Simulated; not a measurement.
# Dielectric response of Na2S (111) films, part 5 of 5

How well do thin antifluorite Na2S (111) films screen a perpendicular field?

Plane-wave DFT, PBE, built-in PAW (the session's first sound run).

So far. Step 26 (Band edges against the vacuum, levels PBE): The program warns that the averaged potential varies by 0.03 eV in the slab's middle, which these edges carry as an error. Step 27 (The bulk with HSE06): The gap is 3.48 eV.

### Step 28. Band edges against the vacuum, levels HSE06

This step: plane-wave DFT, PBE, built-in PAW; band edges against the vacuum, bulk levels by HSE06.

System of this step: Na2S (111), 5 units. The cell holds 15 atoms: 10 Na and 5 S. Cell: a = 4.624 Å, b = 4.624 Å, c = 34.991 Å, α = 90.0°, β = 90.0°, γ = 120.0°. It derives from Na2S (antifluorite Na2S). Vacuum lies along c.

The same line-up with the hybrid's levels.

Contents of align.yaml:

```yaml
surface:
  bulk: { run: bulk.run, levels_from: { run: bulk-hse.run } }
  slab: { run: rel5.run, axis: 3 }
  face: plus
  period: 3.77587
```

Started as:

```
> dft align-bands align.yaml -- --threads 8 --pin off
```

Numbers of over 12 decimals in the logs are rounded to 6 here.

Output:

```text
plus face
ionisation energy 4.711 eV
electron affinity 1.234 eV
  bulk: levels by hse06 on the potential of pbe; from 15.61 to 19.38 Å its average varies by 0.0330 eV and climbs by +0.0000; the bulk's density to 0.70 % (its layers are strained against the bulk's: take a thicker slab or side, or run the bulk at their strain); the bulk's run parts from the cell's at basis.xc_grid, basis.xc_grid of the levels' run
  vacuum: slopes by 0.0000 eV/Å; line-up 4.2354 eV
  of the bulk's run: of the levels' run: its band edges are its mesh's, and a band can turn off it. A run with kpoints.band_path: { path: [VBM, CBM], npoints: 1 } finds the zone's
[...]
```

Elapsed: 0.11 s, on 8 threads of Arm Neoverse N1, shared host.

This step gave:

| Quantity | Value |
| --- | --- |
| ionisation energy | 4.711 eV |
| electron affinity | 1.234 eV |

Check by hand: ionisation energy less affinity, 4.71 − (1.23) = 3.48 eV, is the bulk gap at this level.

The program warns that the averaged potential varies by 0.03 eV in the slab's middle, which these edges carry as an error.

### Step 29. A changed input

This step: plane-wave DFT, PBE, built-in PAW.

System of this step: Na2S (111), 2 units. The cell holds 6 atoms: 4 Na and 2 S. Cell: a = 4.624 Å, b = 4.624 Å, c = 23.664 Å, α = 90.0°, β = 90.0°, γ = 120.0°. It derives from Na2S (antifluorite Na2S). Vacuum lies along c.

An input spoilt on purpose, to show how the run answers: it repeats the earlier run at 0.1 V/Å, 2 units with efield.ramp_position from 0.97 to 0.475, and scf.max_iter set to 75.

Contents of input.yaml:

```yaml
crystal:
  lattice:
    - [4.6244783498, -2.9e-09, 0.0]
    - [-2.3122391724, 4.0049157316, 0.0]
    - [0.0, 0.0, 23.6638061408]
  atoms:
    - { symbol: Na, position: [0.6666666667, 0.3333333333, 0.3832767451] }
    - { symbol: S, position: [0.3333333333, 0.6666666667, 0.4186917241] }
    - { symbol: Na, position: [0.0, 0.0, 0.4608339681] }
    - { symbol: Na, position: [0.3333333333, 0.6666666667, 0.5391660331] }
    - { symbol: S, position: [0.0, 0.0, 0.5813082763] }
    - { symbol: Na, position: [0.6666666667, 0.3333333333, 0.6167232534] }
kpoints:
  mp_grid: { grid: [6, 6, 1] }
hamiltonian:
  xc: pbe
scf:
  occupations: { method: fixed }
  convergence: { dr2_threshold: 1.0e-10 }
  max_iter: 75
efield:
  axis: 3
  dipole_correction: true
  ramp_position: 0.475
  ramp_width: 0.06
  amplitude: 0.1
output:
  write_potential: true
  write_density: true
  volumetric_format: npy
```

Started as:

```
> dft run input.yaml --threads 8 --pin off --max-ram 12288MiB --backend cpu --events-out ev --progress --plain --runs-dir out
```

Output:

```text
Engine: dft, aarch64-unknown-linux-gnu
Pseudopotentials: kind: paw
Pseudopotential: Na, paw, valence charge 9, recommended cutoff 420 eV (normal), Na.paw
Pseudopotential: S, paw, valence charge 6, recommended cutoff 420 eV (normal), S.paw
Functional definition: PBE
  parameter kappa = 0.804
  parameter beta = 0.066725
  exchange = pbe_x(kappa = kappa, mu = beta*pi^2/3)
  correlation = pbe_c(beta = beta)
Crystal: 6 atoms, lattice volume = 438.269 Å³
Basis set: ecut = 420 eV, 8617 PW (Γ)
Bands: 30, of which v1, the nominal top of the filled ones, is band 24 counted from 1 (23 counted from 0)
Symmetry: 6 space group operations
k-points: 7 of 36 (time reversal used)
Non-local potential: Na, projectors of the file, l = 0: 3, l = 1: 2, l = 2: 1
Non-local potential: S, projectors of the file, l = 0: 2, l = 1: 2, l = 2: 2
PAW form: soft (Blöchl's): semilocal exchange-correlation on the pseudo side does not see the compensation charge
PAW one-centre angular grid: Na, 110 points (default); XC on 64 Gauss nodes
PAW one-centre angular grid: S, 110 points (default); XC on 64 Gauss nodes
Initial density: superposition of atomic densities (neutral atoms: chi_scale 0, normalization atom, screened)
Initial wavefunctions: pseudopotential atomic-orbital guess
Functional: x = pbe(κ = 0.804, μ = 0.219515), c = pbe(β = 0.066725)
Error: efield: ion 3 (Na) at fractional coordinate 0.5392 along the field axis lies inside the sawtooth ramp with 2 of the planes that the density is read on at each end, [0.4625, 0.5475] — the ramp must sit in vacuum (an ion there feels the fictitious reversed slope); set or move the ramp (efield.ramp_position / ramp_width) or move the geometry
```

It took 0.17 s on 8 threads; peak memory 0.34 GiB.

The program refused the input before any cycle.

The program's message: “Error: efield: ion 3 (Na) at fractional coordinate 0.5392 along the field axis lies inside the sawtooth ramp with 2 of the planes that the density is read on at each end, [0.4625, 0.5475] — the ramp m …”

The fault put into the input: the ramp among the atoms.

### Step 30. A changed input

An input spoilt on purpose, to show how the run answers: it repeats the earlier run at 0.1 V/Å, 2 units with efield.axis from 3 to 0, and scf.max_iter set to 75.

input.yaml: that of step 29 with these lines changed.

```diff
@@ -21,5 +21,5 @@
 efield:
-  axis: 3
+  axis: 0
   dipole_correction: true
-  ramp_position: 0.475
+  ramp_position: 0.97
   ramp_width: 0.06
```

Output:

```text
Error: invalid value for `efield.axis`: must be in [1, 3]; got 0
```

The job ended after 0.03 s (8 threads; peak memory 0.03 GiB).

The program refused the input before any cycle.

The program's message: “Error: invalid value for `efield.axis`: must be in [1, 3]; got 0”

The fault put into the input: an axis of 0, outside the range 1 to 3.

### Step 31. Results

| Quantity | Value |
| --- | --- |
| electronic ε from the thickness series | 3.50 |
| static ε from the thickness series | 7.11 |
| local electronic ε, middle of 5 units | 3.49 |
| ionisation energy, levels by PBE | 3.99 eV |
| electron affinity, levels by PBE | 1.50 eV |
| ionisation energy, levels by HSE06 | 4.71 eV |
| electron affinity, levels by HSE06 | 1.23 eV |

**Reading.** The films give an electronic ε of 3.50 and a static ε of 7.11. The slope of the series and the field inside the thickest film give 3.50 and 3.49, in agreement. Ions raise ε from 3.50 to 7.11. HSE06 levels deepen the valence edge by 0.72 eV on the same PBE surface dipole. The alignment warns that the averaged potential still varies by 0.03 eV in the slab's middle, which the band edges carry as an error. The in-plane lattice constants are held at typed bulk values. Semilocal functionals tend to overestimate the electronic ε a little.

[Logs are printed without paths, hosts, clocks, repeated set-up lines and the standing remarks that a program may print on its own settings, such as how far it seeks lower states.]

[Hosts, paths, dates, database ids (printed as entryN), source tags and the programs' standing remarks are cut or masked in the printed files.]

[Maps of the electrostatic potential energy from the program leave out the sawtooth potential of an applied field or a dipole correction, so their vacuum need not be flat; planar profiles and work functions include it.]
